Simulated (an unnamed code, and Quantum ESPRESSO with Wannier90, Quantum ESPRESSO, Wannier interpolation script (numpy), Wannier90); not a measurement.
## 2H MoBr2 monolayer: Hall conductivities by two programs

Aim: run one cell of 2H MoBr2 monolayer through two programs and see how far the Hall conductivities agree, and at what cost.

Main program and level: unnamed code, and Quantum ESPRESSO with Wannier90; PBE with U = 1 eV on Mo, plane waves, spinors with spin–orbit coupling; Wannier interpolation.

### Step 1. Set-up

The cell holds 3 atoms: 1 Mo and 2 Br. Cell: a = 3.491 Å, b = 3.491 Å, c = 16.550 Å, α = 90.0°, β = 90.0°, γ = 120.0°. own sheet built from covalent radii, 13 A of vacuum; start for a relaxation. Vacuum lies along c.

 

### Step 2. Coarse relaxation

The built sheet is only a guess, so atoms and in-plane cell are relaxed first, cheaply: no spin–orbit coupling and a coarse mesh. The height of the cell is held.

Input file input.yaml:

```yaml
crystal:
  lattice:
    - [3.49076, 0.0, 0.0]
    - [-1.74538, 3.023087, 0.0]
    - [0.0, 0.0, 16.55]
  atoms:
    - { symbol: Mo, position: [0.0, 0.0, 0.5], spin: 2.0 }
    - { symbol: Br, position: [0.33333333, 0.66666667, 0.60721453] }
    - { symbol: Br, position: [0.33333333, 0.66666667, 0.39278547] }
magnetization:
  spin_polarized: true
kpoints:
  mp_grid: { grid: [6, 6, 1] }
scf:
  occupations: { method: fermi_dirac, width: 0.05 }
  max_iter: 100
hamiltonian:
  xc: pbe
  hubbard: { sites: [{ species: Mo, l: d, u_eff: 1.0 }] }
relax:
  adjacent_minimum: "off"
  f_tol: 0.05
  max_steps: 40
  cell: { fix: [c, alpha, beta] }
```

Run with:

```sh
$ dft run input.yaml --threads 4 --pin off --max-ram 10240MiB --backend cpu --events-out ev --progress --plain --runs-dir out
```

Numbers of over 12 decimals in the logs are rounded to 6 here.

The log of the run:

```text
Mo: projections on atomic orbitals take those of the free atom [Ar 3d10] 4s2 4p6 4d5 5s1, of charge +0.00 (hamiltonian.pseudopotentials.projection_atoms); the dataset's partial waves leave at most 6.0e-6 of an orbital's norm unspanned inside its sphere
[...]
cell:  # Å, volume = 181.3613 Å³
    - [3.557198, 7.376073948544095e-18, 0]
    - [-1.778599, 3.080624, 0]
    - [0, 0, 16.55]
  atoms:
    - { symbol: Mo, position: [3.7007434429898756e-17, 3.2895496857430816e-17, 0.500000] }
    - { symbol: Br, position: [0.333333, 0.666667, 0.604175] }
    - { symbol: Br, position: [0.333333, 0.666667, 0.395825] }
[key lines of the parts left out:]
SCF converged after 8 iterations
Magnetization: 2.0140 μB (15.0070 up, 12.9930 down)
Free energy (F): -10521.165129 eV
Fermi energy:    1.392279 eV
P = ⅓ Tr σ = 0.0292 GPa (0.292 kbar)
```

The job ended after 6.7 s (4 threads of Arm Neoverse V2, shared host; peak memory 0.46 GiB).

Relaxation path:

| step | energy less that of the first step (eV) | largest force component (eV/Å) | pressure (GPa) | volume (Å³) |
| --- | --- | --- | --- | --- |
| 1 | 0.0000 | 0.1824 | 0.18 | 174.65 |
| 2 | -0.0081 | 0.3198 | 0.42 | 183.57 |
| 3 | -0.0210 | 0.0214 | 0.10 | 180.83 |
| 4 | -0.0212 | 0.0071 | 0.03 | 181.36 |
| 5* | -0.0215 | 0.0071 | 0.03 | 181.36 |

Relaxation steps marked * repeat the geometry before them on a plane-wave basis chosen anew for their cell, so energy and pressure can jump there.

The run keeps the 12 symmetry operations that it works with, so distortions that break them were not tested.

| cell as run | before | after | change |
| --- | --- | --- | --- |
| a (Å) | 3.491 | 3.557 | +1.9 % |
| b (Å) | 3.491 | 3.557 | +1.9 % |

The atoms that moved most (Å, along periodic axes as changes of fractional coordinates times the final cell, across vacuum about the mean position):

| atom | dx | dy | dz | length |
| --- | --- | --- | --- | --- |
| Br3 | 0.000 | 0.000 | 0.050 | 0.050 |
| Br2 | 0.000 | 0.000 | -0.050 | 0.050 |

Final coordinates:

```cif
data_structure
_symmetry_space_group_name_H-M 'P 1'
_symmetry_Int_Tables_number 1
_cell_length_a 3.5572
_cell_length_b 3.5572
_cell_length_c 16.5500
_cell_angle_alpha 90.000
_cell_angle_beta 90.000
_cell_angle_gamma 120.000
_cell_volume 181.36
loop_
_atom_site_label
_atom_site_type_symbol
_atom_site_fract_x
_atom_site_fract_y
_atom_site_fract_z
_atom_site_occupancy
Mo1 Mo 0.00000 0.00000 0.50000 1
Br2 Br 0.33333 0.66667 0.60417 1
Br3 Br 0.33333 0.66667 0.39583 1
```

### Step 3. Relaxation

A finer mesh and a tighter force limit finish the relaxation; a new start also renews the basis for the changed cell.

input.yaml, the sections that differ from step 2:

```yaml
crystal:
  lattice:
    - [3.557197861, 0.0, 0.0]
    - [-1.7785989305, 3.0806237139, 0.0]
    - [0.0, 0.0, 16.55]
  atoms:
    - { symbol: Mo, position: [0.0, 0.0, 0.5], spin: 2.0 }
    - { symbol: Br, position: [0.3333333333, 0.6666666667, 0.6041745883] }
    - { symbol: Br, position: [0.3333333333, 0.6666666667, 0.3958254117] }
kpoints:
  mp_grid: { grid: [8, 8, 1] }
relax:
  adjacent_minimum: "off"
  f_tol: 0.01
  max_steps: 60
  cell: { fix: [c, alpha, beta] }
# magnetization, scf, hamiltonian: as in step 2
```

The log of the run:

```text
[...]
Crystal: 3 atoms, lattice volume = 181.361 Å³
Basis set: ecut = 420 eV, 3493 PW (Γ), exchange–correlation on 48×48×240 points (8 copies of the dense FFT grid, shifted against one another)
Bands: 19, of which v1, the nominal top of the filled ones, is band 14 counted from 1 (13 counted from 0)
Symmetry: 12 space group operations
[...]
Occupation matrices written to <dir>
--- Relaxed structure (3 steps of the walk, 2 accepted, 1 SCFs on fresh bases) ---
[...]
cell:  # Å, volume = 181.2710 Å³
    - [3.556312, 0.0, 0]
    - [-1.778156, 3.079857, 0]
    - [0, 0, 16.55]
  atoms:
    - { symbol: Mo, position: [0, -2.878355989888597e-17, 0.500000] }
    - { symbol: Br, position: [0.333333, 0.666667, 0.604082] }
    - { symbol: Br, position: [0.333333, 0.666667, 0.395918] }
[key lines of the parts left out:]
SCF converged after 5 iterations
Magnetization: 2.0002 μB (15.0001 up, 12.9999 down)
Free energy (F): -10521.169598 eV
Fermi energy:    1.403444 eV
P = ⅓ Tr σ = -0.0008 GPa (-0.008 kbar)
```

Wall time 6.3 s (4 threads); peak memory 0.47 GiB.

Little changed from the start: no atom moved by 0.005 Å and no cell edge by 0.1 %.

The relaxations use PAW potentials, the runs below norm-conserving ones.

### Step 4. The state with spin–orbit coupling, the unnamed code

Without spin–orbit coupling the anomalous Hall conductivity of a collinear magnet vanishes, so the run uses two-component states. It also sets the energy scale for the windows of the Wannier step. With the coupling on, the direction of the moments lowers the symmetry and decides which components may be finite. A path through the zone is solved too, as a test for the model.

Starting order: parallel moments, majority spin along (0.00, 0.00, 1.00).

Input file input.yaml:

```yaml
crystal:
  lattice:
    - [3.5563120748, 0.0, 0.0]
    - [-1.7781560374, 3.0798566005, 0.0]
    - [0.0, 0.0, 16.55]
  atoms:
    - { symbol: Mo, position: [0.0, 0.0, 0.5], spin: 2.0, spin_axis: [0.0, 0.0, 1.0] }
    - { symbol: Br, position: [0.3333333333, 0.6666666667, 0.6040819215] }
    - { symbol: Br, position: [0.3333333333, 0.6666666667, 0.3959180785] }
kpoints:
  mp_grid: { grid: [7, 7, 1] }
  band_path:
    path:
      - [0.0, 0.0, 0.0]
      - [0.5, 0.0, 0.0]
      - [0.3333333333, 0.3333333333, 0.0]
      - [0.0, 0.0, 0.0]
    npoints: 15
scf:
  occupations: { method: fermi_dirac, width: 0.05 }
  n_extra_bands: 10
  max_iter: 120
hamiltonian:
  xc: pbe
  pseudopotentials: { kind: nc_fr }
  hubbard: { sites: [{ species: Mo, l: d, u_eff: 1.0 }] }
magnetization:
  noncollinear: true
  spin_orbit: true
basis:
  ecutwfc: 870.0
output:
  write_bands: true
  eigenvalues: true
checkpoint:
  write: ck
```

The log of the run:

```text
Warning: basis.ecutwfc = 870 eV is below the records' recommended 1088.45545 eV, and the density's cutoff is lower with it unless basis.ecutrho_ratio is high enough to keep the records' density cutoff: compare with a run at a higher cutoff
[...]
Crystal: 3 atoms, lattice volume = 181.271 Å³
Basis set: ecut = 870 eV, 10669 PW (Γ)
[...]
k-point 0: bands = [... 24 lower, -0.7647, 0.6687, 0.9098, 0.9560, 1.3277, 1.5504, 2.1995, 2.3622, ... 6 higher]
  k-point 1: bands = [... 24 lower, -0.9142, 0.6176, 0.7726, 0.8557, 1.3717, 1.7333, 2.2299, 2.2564, ... 6 higher]
  k-point 2: bands = [... 24 lower, -1.1934, 0.3796, 0.7923, 0.8675, 1.7368, 2.1752, 2.3934, 2.5562, ... 6 higher]
  k-point 11: bands = [... 24 lower, -0.7574, 0.5305, 1.1227, 1.6487, 2.0615, 2.2853, 2.5722, 2.8925, ... 6 higher]
Occupation matrices written to <dir>
[key lines of the parts left out:]
SCF converged after 17 iterations
Magnetization: |M| = 1.9951 μB,  M = (-0.0000, -0.0000, +1.9951) μB
Free energy (F): -2767.363915 eV
Fermi energy:    1.423681 eV
```

Elapsed: 51 s, on 4 threads; peak memory 2.3 GiB.

This step gave:

```
Fermi energy  : 1.424 eV
magnetization : 1.995 μB
```

The run ends ferromagnetic, in the typed pattern.

The cutoff lies under the one recommended for these potentials, to save time; total energies need not be converged at it.

### Step 5. Topological invariants

The run restarts from the converged density, follows the filled states over planes of the zone, and reads parities where the symmetry of the state allows it.

input.yaml, the sections that differ from step 4:

```yaml
kpoints:
  mp_grid: { grid: [7, 7, 1] }
checkpoint:
  read: ck
output:
  topological_invariants: true
# crystal, scf, hamiltonian, magnetization, basis: as in step 4
```

The log of the run:

```text
[...]
Crystal: 3 atoms, lattice volume = 181.271 Å³
Basis set: ecut = 870 eV, 10669 PW (Γ)
Bands: 38, of which v1, the nominal top of the filled ones, is band 28 counted from 1 (27 counted from 0)
Symmetry: 6 space group operations + 6 with time reversal
[...]
k-points: 12 of 49 (time reversal used)
[...]
the run has no time-reversal symmetry; each plane has a Chern number C
  bands 28 and 29 are separated throughout the plane, as estimated from the states at the SCF's k-points
  smallest direct gap kept (no minimum is searched for): 0.3117 eV, known to 1.3e-3 eV, at k = (0.6681, 0.6681, 0.0000) in reciprocal vectors
  plane       C
  k3 = 0      0
[key lines of the parts left out:]
Converged-ψ floor refinement (derivative, response, wavefunction or occupation consumer): ⟨swp⟩=10.3  Hψ=2014  notcnv=0
SCF converged after 3 iterations
Magnetization: |M| = 1.9951 μB,  M = (-0.0000, +0.0000, +1.9951) μB
Free energy (F): -2767.363915 eV
Fermi energy:    1.423685 eV
```

Wall time 57 s (4 threads); peak memory 2.3 GiB; 3.4 min of CPU time.

Planes of the zone:

| normal | place | result |
| --- | --- | --- |
| b3 | centre | Chern number 0 |

All planes carry Chern number 0, so the filled bands give no quantised Hall current. But these bands overlap the next ones in energy by 0.32 eV, so the system conducts: the index belongs to the lowest 28 bands, and no quantised response follows.

### Step 6. Overlaps and projections

The dense sums are done on a tight-binding model made from this coarse mesh. The frozen window covers the Fermi energy, where the model has to be best; the outer window reaches high to give the trial orbitals states to project on.

Trial orbitals: Mo 5s, Mo 4d, Br 4s and Br 4p (28 spinor functions). The windows are counted from the Fermi energy of the run before: outer to 10.0 eV above it, frozen to 1.7 eV.

Edit input.yaml of step 5 so:

```diff
@@ -26,3 +26,12 @@
   read: ck
+  post_process_only: true
 output:
-  topological_invariants: true
+  wannier:
+    kmesh: [5, 5, 1]
+    projections:
+      - { species: Mo, l: s, shell: 5 }
+      - { species: Mo, l: d, shell: 4 }
+      - { species: Br, l: s, shell: 4 }
+      - { species: Br, l: p, shell: 4 }
+    seedname: w
+    disentanglement: { window: [-16.12, 11.43], frozen_window: [-16.12, 3.14] }
```

The log of the run:

```text
[...]
davidson cushion auto → off  (block headroom 10 ≥ Hubbard manifold empty extent 5; pin scf.eigensolver.cushion to override)
Crystal: 3 atoms, lattice volume = 181.271 Å³
Basis set: ecut = 870 eV, 10669 PW (Γ)
Bands: 38, of which v1, the nominal top of the filled ones, is band 28 counted from 1 (27 counted from 0)
Symmetry: 6 space group operations + 6 with time reversal
[...]
--- Band table (eV; the first three rows and the last of 12) ---
  k-point 0: bands = [... 24 lower, -0.7647, 0.6687, 0.9098, 0.9560, 1.3277, 1.5504, 2.1995, 2.3622, ... 6 higher]
  k-point 1: bands = [... 24 lower, -0.9142, 0.6176, 0.7726, 0.8557, 1.3717, 1.7333, 2.2299, 2.2564, ... 6 higher]
  k-point 2: bands = [... 24 lower, -1.1934, 0.3796, 0.7923, 0.8675, 1.7368, 2.1752, 2.3934, 2.5562, ... 6 higher]
  k-point 11: bands = [... 24 lower, -0.7574, 0.5305, 1.1227, 1.6487, 2.0615, 2.2853, 2.5722, 2.8925, ... 6 higher]
[key lines of the parts left out:]
Magnetization: |M| = 1.9951 μB,  M = (-0.0000, +0.0000, +1.9951) μB
Free energy (F): -2767.363915 eV
Fermi energy:    1.423681 eV
```

Elapsed: 48 s, on 4 threads; peak memory 1.7 GiB; 3.1 min of CPU time.

The run warns that some states missed the solver's threshold; the test on the path below shows whether that reached the model.

The run wrote the overlaps, projections and energies for the next step.

### Step 7. Interpolation on dense meshes

Now the model is summed over the zone. Several meshes show the convergence; the finer ones use the symmetry of the state to skip equivalent points.

A script picks the subspace from the projections, lowers the spread by a short descent, and takes spin and orbital operators from the orthonormalised projections. Pairs of states closer than 0.02 eV are damped in the spin and orbital sums (the key broadening serves the optics alone). Meshes are rounded to multiples of the Wannier mesh, and the results are averaged over the point group, which imposes its zeros and equalities. The tops of the windows are set anew from the energies on the Wannier mesh. The cell holds 16.6 Å along the normal, vacuum included. Logs give S/cm of that cell; tables and results give the sheet's conductance, and components with a current or field along the normal have no meaning. The axis is that of the majority spin, which the programs print as a positive magnetization.

Input file berry.in:

```
seed = w
model = projections
fermi_energy = 1.42368
temperature = 100
threads = 4
electrons = 20
moments = -0.000 -0.000 1.374  -0.000 0.000 0.057  -0.000 -0.000 0.057
meshes = 55 55 1  115 115 1  170 170 1
reduce_mesh = true
outer_window = -16.12 11.05
frozen_window = -16.12 3.39
subspace_iterations = 15
spread_steps = 150
start = atomic
broadening = 0.1
plane = -0.5 -0.5 -0.0  1 0 0  0 1 0
plane_points = 61
node_window = 0.2
node_mesh = 14
tight_binding_limit = true
bands_file = bands.tsv
path = 0 0 0  0.5 0 0  0.33333333 0.33333333 0  0 0 0
check_window = 1.5
```

Run with:

```sh
$ python berry.py berry.in
```

The log of the run:

```text
Wannier interpolation of Berry-phase quantities

 bands 58, functions 28, k-points 25 (5 5 1), neighbours 8
 states in the outer window: 46 to 49; frozen: 25 to 27
 subspace: Omega_I = 36.3973 A^2 after 15 iterations; least singular value of the projections 3.31e-01; spread descent 150 steps; share on the trial orbitals 0.9850
 total spread 42.6533 A^2
   n      centre (A)                     spread (A^2)
   1   -0.0001   -0.0455    8.2750     1.4847
   2    0.0000    0.0123    8.2750     1.8349
   3    0.0000   -0.0270    8.2749     2.7204
   4    0.0001    0.0109    8.2750     1.9557
   5    0.0001    0.0017    8.2750     1.4148
   6    0.0000   -0.0025    8.2750     1.5710
[...]
sums are averaged over 12 operations of the point group (6 with time reversal)
 Fermi level of the model for 20 electrons at 100 K: 1.4205 eV (-3 meV from the typed one)

 bands on the path within 1.5 eV of the Fermi level: miss against the run's own, r.m.s. 15.9 meV, largest 52 meV (679 levels)
 model ready after 3 s

 anomalous Hall conductivity at the Fermi level (S/cm)
   mesh            T = 0: yz          zx          xy    |  T: yz          zx          xy       seconds   points summed
   55   55    1          0.0         0.0      -146.3  |         0.0         0.0      -143.6       1.0      3025
  115  115    1          0.0         0.0      -145.1  |         0.0         0.0      -142.7       0.8      2500
  170  170    1          0.0         0.0      -146.4  |         0.0         0.0      -143.4       1.7      5250
 mesh 55 55 1: spin Hall z:xy x:yz y:zx      64.1      -3.9      -2.6; orbital     282.5    -151.3     242.6; Nernst   0.000   0.000   0.205
 mesh 115 115 1: spin Hall z:xy x:yz y:zx      62.8      -3.9      -2.6; orbital     281.4    -151.2     242.0; Nernst   0.000   0.000   0.206
 mesh 170 170 1: spin Hall z:xy x:yz y:zx      63.2      -3.9      -2.6; orbital     281.9    -151.2     242.6; Nernst   0.000   0.000   0.204
 without the off-diagonal position elements, mesh 115 115 1, at T:         0.0         0.0      -138.2
 largest part removed by the averaging on the shifted mesh 55 55 1 (noise of model and mesh): ahc 0, shc 0, ohc 7

 at the Fermi level, T = 100 K: states below 20.000, density of states 1.524 /eV a cell
 anomalous Nernst conductivity yz zx xy (A/(m K)):     0.000     0.000     0.204
 plasma energies xx yy zz (eV):    1.034    1.034    0.000
 spin moment of the model (muB):    0.000    0.000    1.996
 orbital moment about the atoms (muB):   0.0000   0.0000  -0.1065
 spin Hall conductivity ((hbar/e) S/cm); rows current, columns field
   x         0.0        0.0        0.0
             0.0        0.0       -3.9
             0.0        2.6        0.0
   y         0.0        0.0        3.9
             0.0        0.0        0.0
            -2.6        0.0        0.0
   z         0.0       63.2        0.0
           -63.2        0.0        0.0
             0.0        0.0        0.0
 orbital (atom-centred) Hall conductivity ((hbar/e) S/cm); rows current, columns field
   x         0.0        0.0        0.0
             0.0        0.0     -151.2
             0.0     -242.6        0.0
   y         0.0        0.0      151.2
             0.0        0.0        0.0
           242.6        0.0        0.0
   z         0.0      281.9        0.0
          -281.9        0.0        0.0
             0.0        0.0        0.0
[...]
curvature map on 61 x 61 points: largest |Omega| x y z (A^2)        0.2        0.3       36.7

 touching points of neighbouring bands within 0.2 eV: 0 found (0 s; the search isn't exhaustive)
    k (fractional)              lower band  E-EF (eV)  Chern number

 done after 9 s
```

Elapsed: 9.5 s, on 4 threads; peak memory 0.15 GiB; 23 s of CPU time.

The model follows the run's bands within 1.5 eV of the Fermi energy to 16 meV r.m.s. and 52 meV at worst, inside the 50 and 400 meV that were set as limits.

On the meshes from coarse to fine the Hall conductance at 100 K reads -0.614, -0.610 and -0.613 e²/h. The last step changes it by under 1 %, so at the Fermi energy the sum has settled for this model.

On the meshes from coarse to fine the spin Hall component z:xy at 100 K reads 0.274, 0.268 and 0.270 (hbar/e) e²/h. The last step changes it by under 1 %, so at the Fermi energy the sum has settled for this model.

T = 100 K, mesh [170, 170, 1]. The anomalous Hall conductivity, xy by shift of the Fermi energy, zero at the neutral filling:

| shift of the Fermi energy (eV) | anomalous Hall conductivity, xy (e²/h) |
| --- | --- |
| -1.50 | -0.003 |
| -1.40 | -0.003 |
| -1.30 | -0.003 |
| -1.20 | -0.003 |
| -1.10 | -0.018 |
| -1.00 | -0.009 |
| -0.90 | -0.055 |
| -0.80 | -0.039 |
| -0.65 | -0.977 |
| -0.55 | -1.43 |
| -0.45 | -1.13 |
| -0.35 | -0.589 |
| -0.25 | -0.161 |
| -0.15 | -0.153 |
| -0.05 | -0.381 |
| 0.00 | -0.613 |
| 0.05 | -0.75 |
| 0.15 | -0.787 |
| 0.25 | -0.48 |
| 0.35 | -0.346 |
| 0.45 | -0.306 |
| 0.55 | -0.327 |
| 0.65 | -0.377 |
| 0.80 | -1.38 |
| 0.90 | -1.79 |
| 1.00 | -0.536 |
| 1.10 | 1.10 |
| 1.20 | 0.515 |
| 1.30 | 0.135 |
| 1.40 | 0.053 |
| 1.50 | 0.007 |

T = 100 K, mesh [170, 170, 1]. Spin Hall conductivity, z:xy against shift of the Fermi energy, zero at the neutral filling:

shift of the Fermi energy (eV), spin Hall conductivity, z:xy ((hbar/e) e²/h) and a bar from the least value:
```
    -1.50       0.01 ####
    -1.40       0.01 ####
    -1.30       0.01 ####
    -1.20       0.01 ####
    -1.10       0.00 ####
    -1.00      -0.03 ###
    -0.90      -0.06 ###
    -0.80      -0.04 ###
    -0.65       0.40 ###########
    -0.55       0.57 ##############
    -0.45       0.43 ############
    -0.35       0.15 #######
    -0.25      -0.07 ##
    -0.15      -0.07 ##
    -0.05       0.12 ######
     0.00       0.27 #########
     0.05       0.34 ##########
     0.15       0.36 ##########
     0.25       0.22 ########
     0.35       0.16 #######
     0.45       0.13 ######
     0.55       0.13 ######
     0.65       0.14 ######
     0.80       0.60 ###############
     0.90       1.38 ##############################
     1.00       0.32 ##########
     1.10      -0.19 
     1.20      -0.04 ###
     1.30       0.05 #####
     1.40       0.02 ####
     1.50       0.00 ####
```

[end of part 1 of 2]

[Logs and program files are shortened in this print: banners, set-up blocks, solver, clock and traceback lines can be left out without a mark of their own.]

[Logs are printed without paths, hosts, clocks, repeated set-up lines and the standing remarks that a program may print on its own settings, such as how far it seeks lower states.]

[Hosts, paths, dates, database ids (printed as entryN), source tags and the programs' standing remarks are cut or masked in the printed files.]

[Where a cell is said to come from a database of computed structures, the database is the Materials Project.]

[Lattice constants of own cells that a recipe calls measured were typed without a cited source.]

[This study's Quantum ESPRESSO runs used version 7.5.]
